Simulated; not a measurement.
```cif
data_hfge2n4
_symmetry_space_group_name_H-M 'P 1'
_symmetry_Int_Tables_number 1
_cell_length_a 3.0935
_cell_length_b 3.0935
_cell_length_c 25.2080
_cell_angle_alpha 90.000
_cell_angle_beta 90.000
_cell_angle_gamma 120.000
_cell_volume 208.91
loop_
_atom_site_label
_atom_site_type_symbol
_atom_site_fract_x
_atom_site_fract_y
_atom_site_fract_z
_atom_site_occupancy
N1 N 0.00000 0.00000 0.35703 1
Ge2 Ge 0.33333 0.66667 0.37888 1
N3 N 0.33333 0.66667 0.45212 1
Hf4 Hf 0.00000 0.00000 0.50000 1
N5 N 0.33333 0.66667 0.54788 1
Ge6 Ge 0.33333 0.66667 0.62112 1
N7 N 0.00000 0.00000 0.64297 1
_calc_subject 'HfGe2N4 monolayer in a perpendicular field'
_calc_method 'plane-wave DFT, LDA, built-in PAW (and 8 further levels or steps)'
_calc_program 'unnamed code'
_calc_settings_of_one_run 'cutoff 420 eV, 18×18×1 k-mesh, smearing width 0.05 eV, 1 layers, stack HfGe2N4 monolayer'
_calc_cost '18 runs, 7 min in all on 4 threads of Intel Xeon Platinum 8488C (Sapphire Rapids), shared host (the runs of this entry)'
_calc_notes 'The program’s warnings: xc potential rough in thin density. Across the functionals the thickness runs from 7.95 to 8.21 Å; those runs use a coarser k-mesh, so they are to be compared with each other. Semilocal functionals give gaps that are too small, and excitons are not included. Spin-orbit coupling is left out, which matters for the bands of elements this heavy. The outer anions sit over the metal atoms, one of several polytypes of such layers and not the lowest for every compound.'
_calc_gap_without_field '1.81 eV'
_calc_ionisation_energy_upper_face '6.97 eV'
_calc_electron_affinity_upper_face '5.17 eV'
_calc_equivalent_conductor_thickness_atoms_held '8.21 Å'
_calc_equivalent_conductor_thickness_atoms_relaxed '8.97 Å'
_calc_equivalent_conductor_thickness_lda '8.21 Å'
_calc_equivalent_conductor_thickness_pbe '8.20 Å'
_calc_equivalent_conductor_thickness_r2scan '8.07 Å'
_calc_equivalent_conductor_thickness_hse06 '7.95 Å'
```

[Logs are printed without paths, hosts, clocks, repeated set-up lines and the standing remarks that a program may print on its own settings, such as how far it seeks lower states.]

[Hosts, paths, dates, database ids (printed as entryN), source tags and the programs' standing remarks are cut or masked in the printed files.]

[Maps of the electrostatic potential energy from the program leave out the sawtooth potential of an applied field or a dipole correction, so their vacuum need not be flat; planar profiles and work functions include it.]
